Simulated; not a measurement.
# A thicker film of GaN (10-10) from two thinner ones

In a field along its normal an insulating film takes a dipole p. Written as a length, p/(ε₀AE), it should grow by 1 − 1/ε for each ångström added.

**Method.** Plane waves with PAW datasets (the program's set soft_2), PBEsol; wurtzite films relaxed at a bulk in-plane lattice constant near the measured one, then held in weak fields of both signs with a dipole correction (A is the cell's area, E the outer field).

```
    run  distance between the outer atoms (Å)  p/(ε₀AE) (Å)
3 units                                 6.380         7.436
4 units                                 9.134         9.724
6 units                                14.641             ?
```

**Question.** What value belongs in the row marked “?”, and how far can the other rows tell?

Two rows fix a line: slope = (9.724 − 7.436) / (9.134 − 6.380) = 0.8308, intercept 2.1355. That slope means ε = 1/(1 − 0.8308) = 5.91. At 14.641 it gives 0.8308 × 14.641 + 2.1355 = 14.299 Å, beyond the rows fitted. Rounding of the rows alone allows about ±0.005 Å there; two rows can't show whether the line holds.

The run itself gives 14.285 Å: a miss of −0.014 Å, or 0.1 % of the value. The length is met to within 1 %, though ε is more sensitive than the length: the two thickest films give ε = 5.82.

**Limits.** This is the electronic response alone. A unit is one step of the cut along the normal (a plane, a pair of planes or a cell), and the layers relax along it, away from their bulk spacing where the functional's lattice constant differs from the one held.

Wall times in the study that this comes from, which may hold more runs than are used here (PBEsol, GaN, k-mesh 8×6×1, cutoff 420 eV), all on 4 threads of Arm Neoverse V2, shared host:

| run | atoms | runs | wall time |
| --- | --- | --- | --- |
| relaxation of atoms | 12 | 3 | 49 to 86 s each |
| SCF | 12 | 3 | 18 to 23 s each |
| relaxation of atoms | 16 | 1 | 2.3 min |
| SCF | 16 | 3 | 31 to 40 s each |
| relaxation of atoms | 24 | 3 | 3.3 to 5.4 min each |
| SCF and DOS | 24 | 1 | 74 s |
| SCF | 24 | 2 | 87 s each |

[Logs are printed without paths, hosts, clocks, repeated set-up lines and the standing remarks that a program may print on its own settings, such as how far it seeks lower states.]
